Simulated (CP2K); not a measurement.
# Inner-shell spectrum of aminoacetonitrile, part 2 of 2

Where do the core excitations of aminoacetonitrile lie (C K and N K edges), and which settings decide that?

CP2K 2026.2; core excitations of aminoacetonitrile by linear-response TDDFT with core-valence separation.

So far. Step 2 (Geometry): The optimisation converged. Bond lengths (Å): N1–C2 1.164, C2–C3 1.467, C3–N4 1.471, N–H 1.021, C–H 1.101 to 1.108. Step 4 (GW2X correction, C K edge): Against PBEh(45%) in aug-cc-pVDZ, the leading lines move by +6.70 eV (C2, to 289.08) and +6.35 eV (C3, to 291.37).

## (5) N K edge, PBEh(45%), aug-cc-pVDZ

Level of this step: core excitations by linear-response TDDFT with core-valence separation, all-electron GAPW, PBEh(45%) (CP2K).

One atom of each bonding pattern is excited: N1 (bonded to C) and N4 (bonded to C and 2 H).

File run.inp:

```
&GLOBAL
  PROJECT mol
  RUN_TYPE ENERGY
  PRINT_LEVEL LOW
  PREFERRED_DIAG_LIBRARY SCALAPACK
&END GLOBAL
&FORCE_EVAL
  &DFT
    BASIS_SET_FILE_NAME EMSL_BASIS_SETS
    POTENTIAL_FILE_NAME POTENTIAL
    AUTO_BASIS RI_XAS MEDIUM
    CHARGE 0
    &MGRID
      CUTOFF 300
      REL_CUTOFF 50
      NGRIDS 5
    &END MGRID
    &QS
      METHOD GAPW
    &END QS
    &POISSON
      PERIODIC NONE
      PSOLVER WAVELET
    &END POISSON
    &SCF
      SCF_GUESS RESTART
      EPS_SCF 1.0E-07
      MAX_SCF 60
    &END SCF
    &XC
      &XC_FUNCTIONAL
        &HYB_GGA_XC_PBEH
          _BETA 0.45
        &END HYB_GGA_XC_PBEH
      &END XC_FUNCTIONAL
      &HF
        FRACTION 0.45
        &MEMORY
          MAX_MEMORY 4800
        &END MEMORY
      &END HF
    &END XC
    &XAS_TDP
      &DONOR_STATES
        DEFINE_EXCITED BY_INDEX
        ATOM_LIST 1 4
        STATE_TYPES 1s 1s
        N_SEARCH 4
        LOCALIZE
      &END DONOR_STATES
      TAMM_DANCOFF T
      N_EXCITED 30
      GRID N 150 200
      &KERNEL
        RI_REGION 3
        &XC_FUNCTIONAL
          &HYB_GGA_XC_PBEH
            _BETA 0.45
          &END HYB_GGA_XC_PBEH
        &END XC_FUNCTIONAL
        &EXACT_EXCHANGE
          FRACTION 0.45
        &END EXACT_EXCHANGE
      &END KERNEL
    &END XAS_TDP
    &LOCALIZE
    &END LOCALIZE
  &END DFT
  &SUBSYS
    &CELL
      ABC 13 13 13
      PERIODIC NONE
    &END CELL
    &TOPOLOGY
      &CENTER_COORDINATES
      &END CENTER_COORDINATES
    &END TOPOLOGY
    &COORD
      N     2.438018   -0.700302   -0.057779
      C     1.386750   -0.201433   -0.022252
      C     0.072354    0.443122    0.074962
      N    -1.000466   -0.440072   -0.408498
      H     0.094568    1.344034   -0.557017
      H    -0.037540    0.790439    1.121134
      H    -1.056674   -1.277775    0.173870
      H    -1.897011    0.041988   -0.324420
    &END COORD
    &KIND N
      BASIS_SET aug-cc-pVDZ
      POTENTIAL ALL
    &END KIND
    &KIND C
      BASIS_SET aug-cc-pVDZ
      POTENTIAL ALL
    &END KIND
    &KIND H
      BASIS_SET aug-cc-pVDZ
      POTENTIAL ALL
    &END KIND
  &END SUBSYS
&END FORCE_EVAL
```

On the command line:

```
OMP_NUM_THREADS=2 cp2k.psmp -i run.inp -o run.out
```

Numbers of over 12 decimals in the logs are rounded to 6 here.

The program printed:

```text
 [... SCF ...]
 Total energy:                                              -187.909272
 [...]
  # Start of calculations for donor state of type 1s for atom   1 of kind N
    The following localized MO(s) have been associated with the donor state(s)
    based on the overlap with the components of a minimal STO basis:
                                             Spin   MO index     overlap(sum)
                                                1          2          0.99379
[...]
Mulliken population analysis retricted to the associated MO(s) yields:
                                                  Spin  MO index     charge
                                                     1         1      0.996
    Calculations done:
    First singlet XAS excitation energy (eV):                397.724290
  !===========================================================================!
  !     End of TDDFPT driven X-rays absorption spectroscopy calculations      !
  !===========================================================================!
 ENERGY| Total FORCE_EVAL ( QS ) energy [hartree]           -187.909272
```

Elapsed: 15 s, on 2 threads of Arm Neoverse V2, shared host; peak memory 1.4 GiB.

128 basis functions. The leading line of an atom is its first one with 35 % of the strongest within 2.5 eV of its lowest line over the strength cut. The first lines with a strength over 0.0015, states within 0.01 eV together:

```tsv
atom	energy (eV)	states	strength, one atom
N1 (bonded to C)	395.53	1	0.0546
	395.90	1	0.0541
	400.88	1	0.0025
	401.20	1	0.0015
	401.66	1	0.0067
	401.98	1	0.0017
	402.66	1	0.0017
N4 (bonded to C and 2 H)	397.72	1	0.0062
	398.82	1	0.0274
	398.90	1	0.0283
	399.62	1	0.0044
	399.74	1	0.0020
	400.28	1	0.0058
	400.94	1	0.0047
```

On this uncorrected scale the thresholds (GW2X ionisation energy less its shift, from the run below) lie at N1 400.7 and N4 400.9 eV; lines above them are discretised continuum.

Broadened with Gaussians of full width 0.5 eV, alike atoms added (oscillator strength per eV; rows of zeros left out):

```tsv
E (eV)	sum	N1	N4
395.00	0.005	0.005	0.000
395.25	0.044	0.044	0.000
395.50	0.118	0.118	0.000
395.75	0.139	0.139	0.000
396.00	0.100	0.100	0.000
396.25	0.027	0.027	0.000
396.50	0.002	0.002	0.000
397.25	0.001	0.000	0.001
397.50	0.007	0.000	0.007
397.75	0.011	0.000	0.011
398.00	0.005	0.000	0.005
398.25	0.003	0.000	0.003
398.50	0.026	0.000	0.026
398.75	0.091	0.001	0.090
399.00	0.085	0.002	0.083
399.25	0.023	0.001	0.022
399.50	0.011	0.000	0.010
399.75	0.012	0.001	0.011
400.00	0.010	0.002	0.008
400.25	0.013	0.002	0.011
400.50	0.009	0.001	0.008
400.75	0.013	0.004	0.009
401.00	0.024	0.006	0.018
401.25	0.026	0.007	0.019
401.50	0.035	0.013	0.022
401.75	0.048	0.014	0.034
402.00	0.036	0.007	0.029
402.25	0.013	0.002	0.011
402.50	0.007	0.004	0.003
402.75	0.013	0.007	0.006
403.00	0.016	0.005	0.011
403.25	0.016	0.003	0.013
403.50	0.022	0.007	0.015
403.75	0.025	0.015	0.010
404.00	0.022	0.015	0.007
404.25	0.018	0.012	0.006
404.50	0.017	0.009	0.008
404.75	0.016	0.010	0.007
405.00	0.015	0.010	0.005
405.25	0.009	0.004	0.005
405.50	0.006	0.002	0.004
405.75	0.007	0.004	0.004
406.00	0.012	0.005	0.007
406.25	0.014	0.004	0.010
406.50	0.013	0.007	0.007
406.75	0.009	0.007	0.002
407.00	0.010	0.009	0.002
407.25	0.016	0.010	0.006
407.50	0.021	0.004	0.018
```

## (6) GW2X correction, N K edge

Changed: GW2X switched on. The orbitals of the earlier run with this functional and basis are copied in, so most of the SCF is skipped.

run.inp: that of step 5 with these lines changed.

```diff
@@ -64,2 +64,4 @@
       &END KERNEL
+      &GW2X
+      &END GW2X
     &END XAS_TDP
```

The program printed:

```text
 [... SCF ...]
 Total energy:                                              -187.909272
 [...]
  # Start of calculations for donor state of type 1s for atom   1 of kind N
    The following localized MO(s) have been associated with the donor state(s)
    based on the overlap with the components of a minimal STO basis:
                                             Spin   MO index     overlap(sum)
                                                1          2          0.99379
[...]
4                        0.000007
      Final GW2X shift for this donor MO (eV):   5.702599
    Calculations done:
    First singlet XAS excitation energy (eV):                403.426888
    Ionization potentials for XPS (GW2X):                    406.645841
  !===========================================================================!
  !     End of TDDFPT driven X-rays absorption spectroscopy calculations      !
  !===========================================================================!
 ENERGY| Total FORCE_EVAL ( QS ) energy [hartree]           -186.961849
```

It took 16 s on 2 threads; peak memory 1.4 GiB; 26 s of CPU time.

The closing ENERGY line (-186.962 Ha) differs from the SCF total energy (-187.909 Ha); it is printed after the GW2X step and isn't used here.

Against PBEh(45%) in aug-cc-pVDZ, the leading lines move by +5.57 eV (N1, to 401.10) and +5.70 eV (N4, to 404.52).

```tsv
atom	GW2X shift (eV)	core ionisation energy (eV)	leading line (eV)	term value (eV)
N1	5.56	406.30	401.10	5.20
N4	5.70	406.65	404.52	2.13
```

## (7) Another functional, C K edge

Changed: functional from PBEh(45%) to BHandHLYP.

File run.inp:

```
&GLOBAL
  PROJECT mol
  RUN_TYPE ENERGY
  PRINT_LEVEL LOW
  PREFERRED_DIAG_LIBRARY SCALAPACK
&END GLOBAL
&FORCE_EVAL
  &DFT
    BASIS_SET_FILE_NAME EMSL_BASIS_SETS
    POTENTIAL_FILE_NAME POTENTIAL
    AUTO_BASIS RI_XAS MEDIUM
    CHARGE 0
    &MGRID
      CUTOFF 300
      REL_CUTOFF 50
      NGRIDS 5
    &END MGRID
    &QS
      METHOD GAPW
    &END QS
    &POISSON
      PERIODIC NONE
      PSOLVER WAVELET
    &END POISSON
    &SCF
      SCF_GUESS ATOMIC
      EPS_SCF 1.0E-07
      MAX_SCF 60
    &END SCF
    &XC
      &XC_FUNCTIONAL
        &HYB_GGA_XC_BHANDHLYP
        &END HYB_GGA_XC_BHANDHLYP
      &END XC_FUNCTIONAL
      &HF
        FRACTION 0.5
        &MEMORY
          MAX_MEMORY 4800
        &END MEMORY
      &END HF
    &END XC
    &XAS_TDP
      &DONOR_STATES
        DEFINE_EXCITED BY_INDEX
        ATOM_LIST 2 3
        STATE_TYPES 1s 1s
        N_SEARCH 4
        LOCALIZE
      &END DONOR_STATES
      TAMM_DANCOFF T
      N_EXCITED 30
      GRID C 150 200
      &KERNEL
        RI_REGION 3
        &XC_FUNCTIONAL
          &HYB_GGA_XC_BHANDHLYP
          &END HYB_GGA_XC_BHANDHLYP
        &END XC_FUNCTIONAL
        &EXACT_EXCHANGE
          FRACTION 0.5
        &END EXACT_EXCHANGE
      &END KERNEL
    &END XAS_TDP
    &LOCALIZE
    &END LOCALIZE
  &END DFT
  &SUBSYS
    &CELL
      ABC 13 13 13
      PERIODIC NONE
    &END CELL
    &TOPOLOGY
      &CENTER_COORDINATES
      &END CENTER_COORDINATES
    &END TOPOLOGY
    &COORD
      N     2.438018   -0.700302   -0.057779
      C     1.386750   -0.201433   -0.022252
      C     0.072354    0.443122    0.074962
      N    -1.000466   -0.440072   -0.408498
      H     0.094568    1.344034   -0.557017
      H    -0.037540    0.790439    1.121134
      H    -1.056674   -1.277775    0.173870
      H    -1.897011    0.041988   -0.324420
    &END COORD
    &KIND N
      BASIS_SET aug-cc-pVDZ
      POTENTIAL ALL
    &END KIND
    &KIND C
      BASIS_SET aug-cc-pVDZ
      POTENTIAL ALL
    &END KIND
    &KIND H
      BASIS_SET aug-cc-pVDZ
      POTENTIAL ALL
    &END KIND
  &END SUBSYS
&END FORCE_EVAL
```

The program printed:

```text
 [... SCF ...]
 Total energy:                                              -188.005329
 [...]
  # Start of calculations for donor state of type 1s for atom   2 of kind C
    The following localized MO(s) have been associated with the donor state(s)
    based on the overlap with the components of a minimal STO basis:
                                             Spin   MO index     overlap(sum)
                                                1          4          0.99711
[...]
Mulliken population analysis retricted to the associated MO(s) yields:
                                                  Spin  MO index     charge
                                                     1         3      0.993
    Calculations done:
    First singlet XAS excitation energy (eV):                287.182913
  !===========================================================================!
  !     End of TDDFPT driven X-rays absorption spectroscopy calculations      !
  !===========================================================================!
 ENERGY| Total FORCE_EVAL ( QS ) energy [hartree]           -188.005329
```

Run time: 53 s. Hardware: 2 threads; peak memory 1.4 GiB; 86 s of CPU time.

Against PBEh(45%) in aug-cc-pVDZ, the leading lines move by +2.06 eV (C2, to 284.44) and +2.16 eV (C3, to 287.18); the strength of C2's goes from 0.0520 to 0.0558. The next line of C2 over the strength cut lies 0.14 eV higher, against 0.19.

## (8) Another functional, N K edge

Changed: functional from PBEh(45%) to PBE.

run.inp: that of step 5 with these lines changed.

```diff
@@ -25,3 +25,3 @@
     &SCF
-      SCF_GUESS RESTART
+      SCF_GUESS ATOMIC
       EPS_SCF 1.0E-07
@@ -31,12 +31,5 @@
       &XC_FUNCTIONAL
-        &HYB_GGA_XC_PBEH
-          _BETA 0.45
-        &END HYB_GGA_XC_PBEH
+        &PBE
+        &END PBE
       &END XC_FUNCTIONAL
-      &HF
-        FRACTION 0.45
-        &MEMORY
-          MAX_MEMORY 4800
-        &END MEMORY
-      &END HF
     &END XC
@@ -56,9 +49,5 @@
         &XC_FUNCTIONAL
-          &HYB_GGA_XC_PBEH
-            _BETA 0.45
-          &END HYB_GGA_XC_PBEH
+          &PBE
+          &END PBE
         &END XC_FUNCTIONAL
-        &EXACT_EXCHANGE
-          FRACTION 0.45
-        &END EXACT_EXCHANGE
       &END KERNEL
```

The program printed:

```text
 [... SCF ...]
 Total energy:                                              -187.889971
 [...]
  # Start of calculations for donor state of type 1s for atom   1 of kind N
    The following localized MO(s) have been associated with the donor state(s)
    based on the overlap with the components of a minimal STO basis:
                                             Spin   MO index     overlap(sum)
                                                1          2          0.99075
[...]
Mulliken population analysis retricted to the associated MO(s) yields:
                                                  Spin  MO index     charge
                                                     1         1      0.994
    Calculations done:
    First singlet XAS excitation energy (eV):                380.343422
  !===========================================================================!
  !     End of TDDFPT driven X-rays absorption spectroscopy calculations      !
  !===========================================================================!
 ENERGY| Total FORCE_EVAL ( QS ) energy [hartree]           -187.889971
```

It took 40 s on 2 threads; peak memory 1.1 GiB.

Against PBEh(45%) in aug-cc-pVDZ, the leading line moves by -15.63 eV, to 379.90 eV; the strength of N1's goes from 0.0546 to 0.0083, so the two may not be the same state. For N4 the rule picks another line of the list in the two runs, so no shift is given. The next line of N1 over the strength cut lies 0.88 eV higher, against 0.37.

## (9) Another basis, C K edge

Changed: basis from aug-cc-pVDZ to aug-pc-1.

File run.inp:

```
&GLOBAL
  PROJECT mol
  RUN_TYPE ENERGY
  PRINT_LEVEL LOW
  PREFERRED_DIAG_LIBRARY SCALAPACK
&END GLOBAL
&FORCE_EVAL
  &DFT
    BASIS_SET_FILE_NAME EMSL_BASIS_SETS
    POTENTIAL_FILE_NAME POTENTIAL
    AUTO_BASIS RI_XAS MEDIUM
    CHARGE 0
    &MGRID
      CUTOFF 300
      REL_CUTOFF 50
      NGRIDS 5
    &END MGRID
    &QS
      METHOD GAPW
    &END QS
    &POISSON
      PERIODIC NONE
      PSOLVER WAVELET
    &END POISSON
    &SCF
      SCF_GUESS ATOMIC
      EPS_SCF 1.0E-07
      MAX_SCF 60
    &END SCF
    &XC
      &XC_FUNCTIONAL
        &HYB_GGA_XC_PBEH
          _BETA 0.45
        &END HYB_GGA_XC_PBEH
      &END XC_FUNCTIONAL
      &HF
        FRACTION 0.45
        &MEMORY
          MAX_MEMORY 4800
        &END MEMORY
      &END HF
    &END XC
    &XAS_TDP
      &DONOR_STATES
        DEFINE_EXCITED BY_INDEX
        ATOM_LIST 2 3
        STATE_TYPES 1s 1s
        N_SEARCH 4
        LOCALIZE
      &END DONOR_STATES
      TAMM_DANCOFF T
      N_EXCITED 30
      GRID C 150 200
      &KERNEL
        RI_REGION 3
        &XC_FUNCTIONAL
          &HYB_GGA_XC_PBEH
            _BETA 0.45
          &END HYB_GGA_XC_PBEH
        &END XC_FUNCTIONAL
        &EXACT_EXCHANGE
          FRACTION 0.45
        &END EXACT_EXCHANGE
      &END KERNEL
    &END XAS_TDP
    &LOCALIZE
    &END LOCALIZE
  &END DFT
  &SUBSYS
    &CELL
      ABC 13 13 13
      PERIODIC NONE
    &END CELL
    &TOPOLOGY
      &CENTER_COORDINATES
      &END CENTER_COORDINATES
    &END TOPOLOGY
    &COORD
      N     2.438018   -0.700302   -0.057779
      C     1.386750   -0.201433   -0.022252
      C     0.072354    0.443122    0.074962
      N    -1.000466   -0.440072   -0.408498
      H     0.094568    1.344034   -0.557017
      H    -0.037540    0.790439    1.121134
      H    -1.056674   -1.277775    0.173870
      H    -1.897011    0.041988   -0.324420
    &END COORD
    &KIND N
      BASIS_SET aug-pc-1
      POTENTIAL ALL
    &END KIND
    &KIND C
      BASIS_SET aug-pc-1
      POTENTIAL ALL
    &END KIND
    &KIND H
      BASIS_SET aug-pc-1
      POTENTIAL ALL
    &END KIND
  &END SUBSYS
&END FORCE_EVAL
```

The program printed:

```text
 [... SCF ...]
 Total energy:                                              -187.856263
 [...]
  # Start of calculations for donor state of type 1s for atom   2 of kind C
    The following localized MO(s) have been associated with the donor state(s)
    based on the overlap with the components of a minimal STO basis:
                                             Spin   MO index     overlap(sum)
                                                1          4          0.99237
[...]
Mulliken population analysis retricted to the associated MO(s) yields:
                                                  Spin  MO index     charge
                                                     1         3      0.996
    Calculations done:
    First singlet XAS excitation energy (eV):                284.772145
  !===========================================================================!
  !     End of TDDFPT driven X-rays absorption spectroscopy calculations      !
  !===========================================================================!
 ENERGY| Total FORCE_EVAL ( QS ) energy [hartree]           -187.856263
```

It took 50 s on 2 threads; peak memory 1.4 GiB.

Against PBEh(45%) in aug-cc-pVDZ, the leading lines move by -0.30 eV (C2, to 282.08) and -0.25 eV (C3, to 284.77); the strength of C2's goes from 0.0520 to 0.0550.

```tsv
atom	energy (eV)	states	strength, one atom
C2 (bonded to C and N)	282.08	1	0.0550
	282.27	1	0.0602
	284.79	1	0.0017
	285.67	1	0.0032
C3 (bonded to C, N and 2 H)	284.77	1	0.0140
	285.54	1	0.0156
	285.81	1	0.0044
	286.58	1	0.0066
```

## (10) Another basis, N K edge

Changed: basis from aug-cc-pVDZ to pc-2.

run.inp: that of step 5 with these lines changed.

```diff
@@ -25,3 +25,3 @@
     &SCF
-      SCF_GUESS RESTART
+      SCF_GUESS ATOMIC
       EPS_SCF 1.0E-07
@@ -88,3 +88,3 @@
     &KIND N
-      BASIS_SET aug-cc-pVDZ
+      BASIS_SET pc-2
       POTENTIAL ALL
@@ -92,3 +92,3 @@
     &KIND C
-      BASIS_SET aug-cc-pVDZ
+      BASIS_SET pc-2
       POTENTIAL ALL
@@ -96,3 +96,3 @@
     &KIND H
-      BASIS_SET aug-cc-pVDZ
+      BASIS_SET pc-2
       POTENTIAL ALL
```

The program printed:

```text
 [... SCF ...]
 Total energy:                                              -187.954412
 [...]
  # Start of calculations for donor state of type 1s for atom   1 of kind N
    The following localized MO(s) have been associated with the donor state(s)
    based on the overlap with the components of a minimal STO basis:
                                             Spin   MO index     overlap(sum)
                                                1          2          0.99881
[...]
Mulliken population analysis retricted to the associated MO(s) yields:
                                                  Spin  MO index     charge
                                                     1         1      0.999
    Calculations done:
    First singlet XAS excitation energy (eV):                397.460879
  !===========================================================================!
  !     End of TDDFPT driven X-rays absorption spectroscopy calculations      !
  !===========================================================================!
 ENERGY| Total FORCE_EVAL ( QS ) energy [hartree]           -187.954412
```

The job ended after 58 s (2 threads; peak memory 1.7 GiB; 95 s of CPU time).

Against PBEh(45%) in aug-cc-pVDZ, the leading lines move by -0.48 eV (N1, to 395.05) and -0.29 eV (N4, to 398.53); the strength of N1's goes from 0.0546 to 0.0578.

```tsv
atom	energy (eV)	states	strength, one atom
N1 (bonded to C)	395.05	1	0.0578
	395.40	1	0.0572
	398.99	1	0.0019
	402.33	1	0.0125
N4 (bonded to C and 2 H)	397.46	1	0.0066
	398.53	1	0.0353
	398.62	1	0.0356
	399.69	1	0.0045
```

## (11) The C K edge level by level

```tsv
level	exact exchange (%)	C2 (eV)	C3 (eV)
PBEh(45%)	45	282.38	285.02
BHandHLYP	50	284.44	287.18
PBEh(45%) + GW2X	45	289.08	291.37
```

Leading lines.

## (12) The N K edge level by level

```tsv
level	exact exchange (%)	N1 (eV)	N4 (eV)
PBE	0	379.90	381.17
PBEh(45%)	45	395.53	398.82*
PBEh(45%) + GW2X	45	401.10	404.52*
```

Leading lines; a star marks one with a weaker line over the strength cut below it.

## (13) Results

| Quantity | Value |
| --- | --- |
| C 1s ionisation energy, PBEh(45%) + GW2X | C2 293.96 and C3 294.60 eV |
| N 1s ionisation energy, PBEh(45%) + GW2X | N1 406.30 and N4 406.65 eV |
| C K edge, leading lines, PBEh(45%) + GW2X | C2 289.08 eV and C3 291.37 eV |
| N K edge, leading lines, PBEh(45%) + GW2X | N1 401.10 eV and N4 404.52 eV |

At the C K edge the leading line of C2 moves from 282.4 eV (PBEh(45%)) to 284.4 eV (BHandHLYP); with GW2X it lies at 289.1 eV (PBEh(45%)). At PBEh(45%) + GW2X the leading lines run from C2 (bonded to C and N) to C3 (bonded to C, N and 2 H) over 2.29 eV. At the N K edge the leading line of N1 moves from 379.9 eV (PBE) to 395.5 eV (PBEh(45%)); with GW2X it lies at 401.1 eV (PBEh(45%)). At PBEh(45%) + GW2X the leading lines run from N1 (bonded to C) to N4 (bonded to C and 2 H) over 3.42 eV. Lines are vertical, at one geometry, with no vibrational structure. GW2X ionisation energies and lines can be off by 1 to 2 eV either way, and a good line position may hide errors that cancel. These values hold no scalar relativity, about 0.1 eV for C 1s. Rydberg lines, and the discretised continuum above threshold, depend on the basis and the box.

[Banner, clock and machine lines of the logs are left out without a mark of their own.]

[Logs are printed without paths, hosts, clocks, repeated set-up lines and the standing remarks that a program may print on its own settings, such as how far it seeks lower states.]

[Hosts, paths, dates, database ids (printed as entryN), source tags and the programs' standing remarks are cut or masked in the printed files.]
